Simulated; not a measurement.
Computed results, one entry a study.

### CsAl3: relaxing a made-up structure

Symmetry: Fm-3m, No. 225, cubic system. Conventional cell: a = 7.524 Å, b = 7.524 Å, c = 7.524 Å, α = 90.00°, β = 90.00°, γ = 90.00°. Cs has 8 Al at 3.26 Å nearest. Nearest to Al lie 8 Al at 3.26 Å. Nearest to Al lie 4 Al at 3.26 Å and 4 Cs at 3.26 Å. Farther neighbours are not listed. That group holds within 0.01 Å; judged at 0.001 Å it is I4/mmm (No. 139).

```xyz
4
Lattice="-2.6597 2.6597 3.7630 2.6597 -2.6597 3.7630 2.6597 2.6597 -3.7630" Properties=species:S:1:pos:R:3 pbc="T T T"
Cs    0.0000    0.0000    0.0000
Al    0.0000    0.0000    3.7630
Al    2.6597    0.0000    1.8815
Al    0.0000    2.6597    1.8815
```

- method: DFT, r2SCAN, plane-wave PAW, files of the set soft_1, scalar-relativistic, no spin, cell and ions relaxed at zero pressure; PAW set soft_1 (and 1 further level or step)
- program: unnamed code
- settings of one run: cutoff 500 eV, 7×7×7 k-mesh, smearing width 0.05 eV, PAW set soft 1
- cost: 2 runs, 33 s in all on 4 threads of Arm Neoverse V1, shared host (the runs of this entry)
- notes: Bands cross the Fermi level, so it is a metal or semimetal at this level. Spin-orbit coupling is left out, which can matter for elements this heavy.
- space group, relaxed: Fm-3m
- conventional cell: a = 7.524, b = 7.524, c = 7.524 Å; α = 90.0°, β = 90.0°, γ = 90.0°
- volume per atom: 26.62 Å³ (guess 33.95)

CsAl3 relaxes to Fm-3m with a = 7.524, b = 7.524 and c = 7.524 Å. The guessed volume was 28 % too large.

[Logs are printed without paths, hosts, clocks, repeated set-up lines and the standing remarks that a program may print on its own settings, such as how far it seeks lower states.]

[Hosts, paths, dates, database ids (printed as entryN), source tags and the programs' standing remarks are cut or masked in the printed files.]
